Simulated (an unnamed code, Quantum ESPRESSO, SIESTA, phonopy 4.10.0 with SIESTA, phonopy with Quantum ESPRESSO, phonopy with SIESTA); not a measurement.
# InH3 (Pm-3m): converging finite-displacement phonons, part 2 of 3

Wanted: convergence of finite-displacement phonons of InH3 (Pm-3m).

Quantum ESPRESSO 7.5; DFT LDA, plane waves, GBRV ultrasoft pseudopotentials (first level; the others are named where they enter).

So far, highest optical zone-centre mode (no LO-TO term) (cm⁻¹): step 5 (from forces to phonons, Quantum ESPRESSO LDA (own cell)) 1560.

The structure was built from a prototype and need not be the compound's stable phase.

## (7) Force constants by phonopy, cutoff 600 Ry

Level of this step: DFT LDA, numerical atomic orbitals (DZP), PseudoDojo norm-conserving pseudopotentials converted to PSML (phonopy 4.10.0 with SIESTA).

Contents of phonons.py:

```python
import numpy as np
import phonopy

ph = phonopy.load('phonopy_disp.yaml', produce_fc=False, is_nac=False)
f = np.load('forces.npy')
ph.forces = f - f.mean(axis=1, keepdims=True)
ph.produce_force_constants()
ph.symmetrize_force_constants()
ph.run_qpoints([[0, 0, 0]])
print('THz', np.round(ph.qpoints.frequencies[0], 3))
ph.set_irreps([0, 0, 0], degeneracy_tolerance=0.05)
ph.show_irreps()
```

Started as:

```console
$ python phonons.py
```

Log:

```text
THz [-0.     0.     0.     9.935  9.935  9.935 12.516 12.516 12.516 46.791
 46.791 46.791]

-------------------------------
  Irreducible representations
-------------------------------
q-point: [0. 0. 0.]
Point group: m-3m
Point group at q-point: m-3m

Original rotation matrices:

     1         2         3         4         5         6
 --------  --------  --------  --------  --------  --------
  1  0  0  -1  0  0   0 -1  0   0  1  0  -1  0  0   1  0  0
  0  1  0   0 -1  0   1  0  0  -1  0  0   0 -1  0   0  1  0
  0  0  1   0  0 -1   0  0  1   0  0 -1   0  0  1   0  0 -1

     7         8         9        10        11        12
 --------  --------  --------  --------  --------  --------
[...]
13        14        15        16        17        18
 --------  --------  --------  --------  --------  --------
[...]
37        38        39        40        41        42
[...]
43        44        45        46        47        48
[...]
Transformation matrix:

 1.000  0.000  0.000
 0.000  1.000  0.000
 0.000  0.000  1.000
[...]
C4^2       sgh       C2        sgd       C3        S6
[...]
C2        sgd       C3        S6        C4        S4
[...]
C3        S6        C2        sgd       C3        S6
[...]
C4        S4        C3        S6        C4        S4
[...]
C3        S6        C2        sgd       C3        S6
 --------  --------  --------  --------  --------  --------
[...]
C2        sgd       C3        S6        C4        S4
 --------  --------  --------  --------  --------  --------
[...]
0  0 -1   0  0  1   0  0 -1   0  0  1   0  0 -1   0  0  1
  0 -1  0   0  1  0  -1  0  0   1  0  0   0  1  0   0 -1  0

Character table:

  1 (  -0.000): T1u
    ( 3,   0.0) ( 3, 180.0) ( 1,   0.0) ( 1, 180.0) ( 1, 180.0) ( 1,   0.0)
    ( 1,   0.0) ( 1, 180.0) ( 1, 180.0) ( 1,   0.0) ( 1, 180.0) ( 1,   0.0)
    ( 1, 180.0) ( 1,   0.0) ( 1, 180.0) ( 1,   0.0) ( 0,   0.0) ( 0,   0.0)
[...]
4 (   9.935): T1u
[...]
7 (  12.516): T2u
[...]
10 (  46.791): T1u
[...]
( 0,   0.0) ( 0,   0.0) ( 1, 180.0) ( 1,   0.0) ( 0,   0.0) ( 0,   0.0)
    ( 1, 180.0) ( 1,   0.0) ( 0,   0.0) ( 0,   0.0) ( 1,   0.0) ( 1, 180.0)
```

The highest optical mode goes from 1560.2 cm⁻¹ in the first run to 1560.8 cm⁻¹ in the same cell.

## (8) Side by side: Quantum ESPRESSO LDA GBRV ultrasoft 40 (own cell) and SIESTA LDA DZP, grid 600 Ry

Both runs label their modes, so like is set beside like.

Worked out from the results:

| Quantity | Value |
| --- | --- |
| root-mean-square difference | 11.13 cm⁻¹ |
| largest difference | 18.24 cm⁻¹ |

Optical modes, paired by symmetry label. Frequencies side by side, by row:

| q (reciprocal lattice) | mode | Quantum ESPRESSO LDA GBRV ultrasoft 40 (own cell) (cm⁻¹) | SIESTA LDA DZP, grid 600 Ry (cm⁻¹) |
| --- | --- | --- | --- |
| 0 0 0 | 4 | 349.6 | 331.4 |
| 0 0 0 | 5 | 349.6 | 331.4 |
| 0 0 0 | 6 | 349.6 | 331.4 |
| 0 0 0 | 7 | 423.7 | 417.5 |
| 0 0 0 | 8 | 423.7 | 417.5 |
| 0 0 0 | 9 | 423.7 | 417.5 |
| 0 0 0 | 10 | 1560 | 1561 |
| 0 0 0 | 11 | 1560 | 1561 |
| 0 0 0 | 12 | 1560 | 1561 |

The largest difference on the solved modes is 18.2 cm⁻¹, 1.2 % of the first level's highest frequency, on a mode that goes from 350 to 331 cm⁻¹.

## (9) Displaced cells, cutoff 80 Ry

Contents of forces.py:

```python
import os
import numpy as np
from ase.io import read, write
from ase.units import Rydberg
from ase.calculators.siesta import Siesta
from ase.calculators.siesta.parameters import Species
from glob import glob

def calculator(label):
    return Siesta(label='siesta', directory=label, command='mpirun -n 4 siesta < PREFIX.fdf > PREFIX.out', xc='PW92', basis_set='DZP',
                  energy_shift=0.005 * Rydberg, mesh_cutoff=80 * Rydberg, spin='non-polarized', pseudo_path=os.path.abspath('pseudo'), symlink_pseudos=True,
                  species=[Species(symbol=e, basis_set='DZP', pseudopotential=e + '.psml') for e in ['In', 'H']],
                  fdf_arguments={'kgrid.MonkhorstPack': ['12 0 0 0.0', '0 12 0 0.0', '0 0 12 0.0'], 'SCF.DM.Tolerance': 1e-6, 'MaxSCFIterations': 200, 'SCF.MustConverge': True,
                                 'ElectronicTemperature': '0.1 eV', 'SCF.Mixer.Weight': 0.2, 'SCF.Mixer.History': 8, 'Diag.ParallelOverK': True})

forces = []
for name in sorted(glob('POSCAR-*')):
    atoms = read(name, format='vasp')
    atoms.calc = calculator(name.replace('POSCAR', 'disp'))
    forces.append(atoms.get_forces())
    print(name, 'energy', round(atoms.get_potential_energy(), 6), 'eV  largest force', round(float(abs(forces[-1]).max()), 5), 'eV/A', flush=True)
np.save('forces.npy', np.array(forces))
```

Contents of POSCAR:

```
In H 
 1.0000000000000000
     3.7901661999999980    0.0000000000000000    0.0000000000000000
     0.0000000000000000    3.7901661999999980    0.0000000000000000
     0.0000000000000000    0.0000000000000000    3.7901661999999980
 In  H  
   1   3
Direct
  0.0000000000000000  0.0000000000000000  0.0000000000000000
  0.5000000000000000  0.0000000000000000  0.0000000000000000
  0.0000000000000000  0.5000000000000000  0.0000000000000000
  0.0000000000000000  0.0000000000000000  0.5000000000000000
```

Contents of displace.py:

```python
import phonopy
from phonopy.interface.calculator import read_crystal_structure, write_supercells_with_displacements

cell, info = read_crystal_structure('POSCAR', interface_mode='vasp')
ph = phonopy.Phonopy(cell, supercell_matrix=[1, 1, 1], primitive_matrix='P')
ph.generate_displacements(distance=0.02)
write_supercells_with_displacements('vasp', ph.supercell, ph.supercells_with_displacements)
ph.save('phonopy_disp.yaml')
print(len(ph.supercells_with_displacements), 'displaced supercells of', len(ph.supercell), 'atoms')
```

Started as:

```console
$ python displace.py
$ python forces.py
```

Log:

```text
POSCAR-001 energy -1847.731761 eV  largest force 0.11867 eV/A
POSCAR-002 energy -1847.731858 eV  largest force 0.11788 eV/A
```

The largest force component is 0.12 eV/Å.

## (10) Force constants by phonopy, cutoff 80 Ry

phonons.py is that of step 7.

Started as:

```console
$ python phonons.py
```

Log:

```text
THz [-0.     0.     0.     9.516  9.516  9.516 11.284 11.284 11.284 46.573
 46.573 46.573]

-------------------------------
  Irreducible representations
-------------------------------
q-point: [0. 0. 0.]
Point group: m-3m
Point group at q-point: m-3m

Original rotation matrices:

     1         2         3         4         5         6
 --------  --------  --------  --------  --------  --------
  1  0  0  -1  0  0   0 -1  0   0  1  0  -1  0  0   1  0  0
  0  1  0   0 -1  0   1  0  0  -1  0  0   0 -1  0   0  1  0
  0  0  1   0  0 -1   0  0  1   0  0 -1   0  0  1   0  0 -1

     7         8         9        10        11        12
 --------  --------  --------  --------  --------  --------
[...]
13        14        15        16        17        18
 --------  --------  --------  --------  --------  --------
[...]
37        38        39        40        41        42
[...]
43        44        45        46        47        48
[...]
Transformation matrix:

 1.000  0.000  0.000
 0.000  1.000  0.000
 0.000  0.000  1.000
[...]
C4^2       sgh       C2        sgd       C3        S6
[...]
C2        sgd       C3        S6        C4        S4
[...]
C3        S6        C2        sgd       C3        S6
[...]
C4        S4        C3        S6        C4        S4
[...]
C3        S6        C2        sgd       C3        S6
 --------  --------  --------  --------  --------  --------
[...]
C2        sgd       C3        S6        C4        S4
 --------  --------  --------  --------  --------  --------
[...]
0  0 -1   0  0  1   0  0 -1   0  0  1   0  0 -1   0  0  1
  0 -1  0   0  1  0  -1  0  0   1  0  0   0  1  0   0 -1  0

Character table:

  1 (  -0.000): T1u
    ( 3,   0.0) ( 3, 180.0) ( 1,   0.0) ( 1, 180.0) ( 1, 180.0) ( 1,   0.0)
    ( 1,   0.0) ( 1, 180.0) ( 1, 180.0) ( 1,   0.0) ( 1, 180.0) ( 1,   0.0)
    ( 1, 180.0) ( 1,   0.0) ( 1, 180.0) ( 1,   0.0) ( 0,   0.0) ( 0,   0.0)
[...]
4 (   9.516): T1u
[...]
7 (  11.284): T2u
[...]
10 (  46.573): T1u
[...]
( 0,   0.0) ( 0,   0.0) ( 1, 180.0) ( 1,   0.0) ( 0,   0.0) ( 0,   0.0)
    ( 1, 180.0) ( 1,   0.0) ( 0,   0.0) ( 0,   0.0) ( 1,   0.0) ( 1, 180.0)
```

The highest optical mode goes from 1560 cm⁻¹ in the first run to 1553 cm⁻¹ in the same cell.

## (11) The two compared: Quantum ESPRESSO LDA GBRV ultrasoft 40 (own cell) and SIESTA LDA DZP, grid 80 Ry

Numbers from this step:

```
root-mean-square difference : 33.26 cm⁻¹
largest difference          : 47.28 cm⁻¹
```

Optical modes, paired by symmetry label. Frequencies side by side, by row:

| q (reciprocal lattice) | mode | Quantum ESPRESSO LDA GBRV ultrasoft 40 (own cell) (cm⁻¹) | SIESTA LDA DZP, grid 80 Ry (cm⁻¹) |
| --- | --- | --- | --- |
| 0 0 0 | 4 | 349.6 | 317.4 |
| 0 0 0 | 5 | 349.6 | 317.4 |
| 0 0 0 | 6 | 349.6 | 317.4 |
| 0 0 0 | 7 | 423.7 | 376.4 |
| 0 0 0 | 8 | 423.7 | 376.4 |
| 0 0 0 | 9 | 423.7 | 376.4 |
| 0 0 0 | 10 | 1560 | 1553 |
| 0 0 0 | 11 | 1560 | 1553 |
| 0 0 0 | 12 | 1560 | 1553 |

The largest difference on the solved modes is 47.3 cm⁻¹, 3.0 % of the first level's highest frequency, on a mode that goes from 424 to 376 cm⁻¹.

## (12) Forces on displaced atoms, cutoff 150 Ry

forces.py, as its differences from that of step 9:

```diff
@@ -10,3 +10,3 @@
     return Siesta(label='siesta', directory=label, command='mpirun -n 4 siesta < PREFIX.fdf > PREFIX.out', xc='PW92', basis_set='DZP',
-                  energy_shift=0.005 * Rydberg, mesh_cutoff=80 * Rydberg, spin='non-polarized', pseudo_path=os.path.abspath('pseudo'), symlink_pseudos=True,
+                  energy_shift=0.005 * Rydberg, mesh_cutoff=150 * Rydberg, spin='non-polarized', pseudo_path=os.path.abspath('pseudo'), symlink_pseudos=True,
                   species=[Species(symbol=e, basis_set='DZP', pseudopotential=e + '.psml') for e in ['In', 'H']],
```

POSCAR is that of step 9.

displace.py is that of step 9.

Started as:

```console
$ python displace.py
$ python forces.py
```

Log:

```text
POSCAR-001 energy -1847.732652 eV  largest force 0.11579 eV/A
POSCAR-002 energy -1847.732659 eV  largest force 0.12059 eV/A
```

The largest force component is 0.12 eV/Å.

## (13) Force constants by phonopy, cutoff 150 Ry

phonons.py is that of step 10.

Started as:

```console
$ python phonons.py
```

Log:

```text
THz [ 0.     0.     0.     9.906  9.906  9.906 12.751 12.751 12.751 46.884
 46.884 46.884]

-------------------------------
  Irreducible representations
-------------------------------
q-point: [0. 0. 0.]
Point group: m-3m
Point group at q-point: m-3m

Original rotation matrices:

     1         2         3         4         5         6
 --------  --------  --------  --------  --------  --------
  1  0  0  -1  0  0   0 -1  0   0  1  0  -1  0  0   1  0  0
  0  1  0   0 -1  0   1  0  0  -1  0  0   0 -1  0   0  1  0
  0  0  1   0  0 -1   0  0  1   0  0 -1   0  0  1   0  0 -1

     7         8         9        10        11        12
 --------  --------  --------  --------  --------  --------
[...]
13        14        15        16        17        18
 --------  --------  --------  --------  --------  --------
[...]
37        38        39        40        41        42
[...]
43        44        45        46        47        48
[...]
Transformation matrix:

 1.000  0.000  0.000
 0.000  1.000  0.000
 0.000  0.000  1.000
[...]
C4^2       sgh       C2        sgd       C3        S6
[...]
C2        sgd       C3        S6        C4        S4
[...]
C3        S6        C2        sgd       C3        S6
[...]
C4        S4        C3        S6        C4        S4
[...]
C3        S6        C2        sgd       C3        S6
 --------  --------  --------  --------  --------  --------
[...]
C2        sgd       C3        S6        C4        S4
 --------  --------  --------  --------  --------  --------
[...]
0  0 -1   0  0  1   0  0 -1   0  0  1   0  0 -1   0  0  1
  0 -1  0   0  1  0  -1  0  0   1  0  0   0  1  0   0 -1  0

Character table:

  1 (  -0.000): T1u
    ( 3,   0.0) ( 3, 180.0) ( 1,   0.0) ( 1, 180.0) ( 1, 180.0) ( 1,   0.0)
    ( 1,   0.0) ( 1, 180.0) ( 1, 180.0) ( 1,   0.0) ( 1, 180.0) ( 1,   0.0)
    ( 1, 180.0) ( 1,   0.0) ( 1, 180.0) ( 1,   0.0) ( 0,   0.0) ( 0,   0.0)
[...]
4 (   9.906): T1u
[...]
7 (  12.751): T2u
[...]
10 (  46.884): T1u
[...]
( 0,   0.0) ( 0,   0.0) ( 1, 180.0) ( 1,   0.0) ( 0,   0.0) ( 0,   0.0)
    ( 1, 180.0) ( 1,   0.0) ( 0,   0.0) ( 0,   0.0) ( 1,   0.0) ( 1, 180.0)
```

The highest optical mode goes from 1560 cm⁻¹ in the first run to 1564 cm⁻¹ in the same cell.

## (14) The two compared: Quantum ESPRESSO LDA GBRV ultrasoft 40 (own cell) and SIESTA LDA DZP, grid 150 Ry

Worked out from the results:

```
root-mean-square difference : 11.34 cm⁻¹
largest difference          : 19.21 cm⁻¹
```

Optical modes, paired by symmetry label. Frequencies side by side, by row:

| q (reciprocal lattice) | mode | Quantum ESPRESSO LDA GBRV ultrasoft 40 (own cell) (cm⁻¹) | SIESTA LDA DZP, grid 150 Ry (cm⁻¹) |
| --- | --- | --- | --- |
| 0 0 0 | 4 | 349.6 | 330.4 |
| 0 0 0 | 5 | 349.6 | 330.4 |
| 0 0 0 | 6 | 349.6 | 330.4 |
| 0 0 0 | 7 | 423.7 | 425.3 |
| 0 0 0 | 8 | 423.7 | 425.3 |
| 0 0 0 | 9 | 423.7 | 425.3 |
| 0 0 0 | 10 | 1560 | 1564 |
| 0 0 0 | 11 | 1560 | 1564 |
| 0 0 0 | 12 | 1560 | 1564 |

The largest difference on the solved modes is 19.2 cm⁻¹, 1.2 % of the first level's highest frequency, on a mode that goes from 350 to 330 cm⁻¹.

## (15) Displaced cells, cutoff 250 Ry

forces.py, as its differences from that of step 12:

```diff
@@ -10,3 +10,3 @@
     return Siesta(label='siesta', directory=label, command='mpirun -n 4 siesta < PREFIX.fdf > PREFIX.out', xc='PW92', basis_set='DZP',
-                  energy_shift=0.005 * Rydberg, mesh_cutoff=150 * Rydberg, spin='non-polarized', pseudo_path=os.path.abspath('pseudo'), symlink_pseudos=True,
+                  energy_shift=0.005 * Rydberg, mesh_cutoff=250 * Rydberg, spin='non-polarized', pseudo_path=os.path.abspath('pseudo'), symlink_pseudos=True,
                   species=[Species(symbol=e, basis_set='DZP', pseudopotential=e + '.psml') for e in ['In', 'H']],
```

POSCAR is that of step 12.

displace.py is that of step 12.

Started as:

```console
$ python displace.py
$ python forces.py
```

Log:

```text
POSCAR-001 energy -1847.732643 eV  largest force 0.11442 eV/A
POSCAR-002 energy -1847.732631 eV  largest force 0.12233 eV/A
```

The largest force components lie between 0.11 and 0.12 eV/Å.

## (16) From forces to phonons, cutoff 250 Ry

phonons.py is that of step 13.

Started as:

```console
$ python phonons.py
```

Log:

```text
THz [-0.    -0.     0.     9.902  9.902  9.902 12.547 12.547 12.547 47.039
 47.039 47.039]

-------------------------------
  Irreducible representations
-------------------------------
q-point: [0. 0. 0.]
Point group: m-3m
Point group at q-point: m-3m

Original rotation matrices:

     1         2         3         4         5         6
 --------  --------  --------  --------  --------  --------
  1  0  0  -1  0  0   0 -1  0   0  1  0  -1  0  0   1  0  0
  0  1  0   0 -1  0   1  0  0  -1  0  0   0 -1  0   0  1  0
  0  0  1   0  0 -1   0  0  1   0  0 -1   0  0  1   0  0 -1

     7         8         9        10        11        12
 --------  --------  --------  --------  --------  --------
[...]
13        14        15        16        17        18
 --------  --------  --------  --------  --------  --------
[...]
37        38        39        40        41        42
[...]
43        44        45        46        47        48
[...]
Transformation matrix:

 1.000  0.000  0.000
 0.000  1.000  0.000
 0.000  0.000  1.000
[...]
C4^2       sgh       C2        sgd       C3        S6
[...]
C2        sgd       C3        S6        C4        S4
[...]
C3        S6        C2        sgd       C3        S6
[...]
C4        S4        C3        S6        C4        S4
[...]
C3        S6        C2        sgd       C3        S6
 --------  --------  --------  --------  --------  --------
[...]
C2        sgd       C3        S6        C4        S4
 --------  --------  --------  --------  --------  --------
[...]
0  0 -1   0  0  1   0  0 -1   0  0  1   0  0 -1   0  0  1
  0 -1  0   0  1  0  -1  0  0   1  0  0   0  1  0   0 -1  0

Character table:

  1 (  -0.000): T1u
    ( 3,   0.0) ( 3, 180.0) ( 1,   0.0) ( 1, 180.0) ( 1, 180.0) ( 1,   0.0)
    ( 1,   0.0) ( 1, 180.0) ( 1, 180.0) ( 1,   0.0) ( 1, 180.0) ( 1,   0.0)
    ( 1, 180.0) ( 1,   0.0) ( 1, 180.0) ( 1,   0.0) ( 0,   0.0) ( 0,   0.0)
[...]
4 (   9.902): T1u
[...]
7 (  12.547): T2u
[...]
10 (  47.039): T1u
[...]
( 0,   0.0) ( 0,   0.0) ( 1, 180.0) ( 1,   0.0) ( 0,   0.0) ( 0,   0.0)
    ( 1, 180.0) ( 1,   0.0) ( 0,   0.0) ( 0,   0.0) ( 1,   0.0) ( 1, 180.0)
```

The highest optical mode goes from 1560 cm⁻¹ in the first run to 1569 cm⁻¹ in the same cell.

## (17) Side by side: Quantum ESPRESSO LDA GBRV ultrasoft 40 (own cell) and SIESTA LDA DZP, grid 250 Ry

Numbers from this step:

```
root-mean-square difference : 12.66 cm⁻¹
largest difference          : 19.37 cm⁻¹
```

Optical modes, paired by symmetry label. Frequencies side by side, by row:

| q (reciprocal lattice) | mode | Quantum ESPRESSO LDA GBRV ultrasoft 40 (own cell) (cm⁻¹) | SIESTA LDA DZP, grid 250 Ry (cm⁻¹) |
| --- | --- | --- | --- |
| 0 0 0 | 4 | 349.6 | 330.3 |
| 0 0 0 | 5 | 349.6 | 330.3 |
| 0 0 0 | 6 | 349.6 | 330.3 |
| 0 0 0 | 7 | 423.7 | 418.5 |
| 0 0 0 | 8 | 423.7 | 418.5 |
| 0 0 0 | 9 | 423.7 | 418.5 |
| 0 0 0 | 10 | 1560 | 1569 |
| 0 0 0 | 11 | 1560 | 1569 |
| 0 0 0 | 12 | 1560 | 1569 |

The largest difference on the solved modes is 19.4 cm⁻¹, 1.2 % of the first level's highest frequency, on a mode that goes from 350 to 330 cm⁻¹.

[end of part 2 of 3]

[Host names and launcher messages were left out of these logs when they were recorded.]

[Logs are printed without paths, hosts, clocks, repeated set-up lines and the standing remarks that a program may print on its own settings, such as how far it seeks lower states.]

[Hosts, paths, dates, database ids (printed as entryN), source tags and the programs' standing remarks are cut or masked in the printed files.]
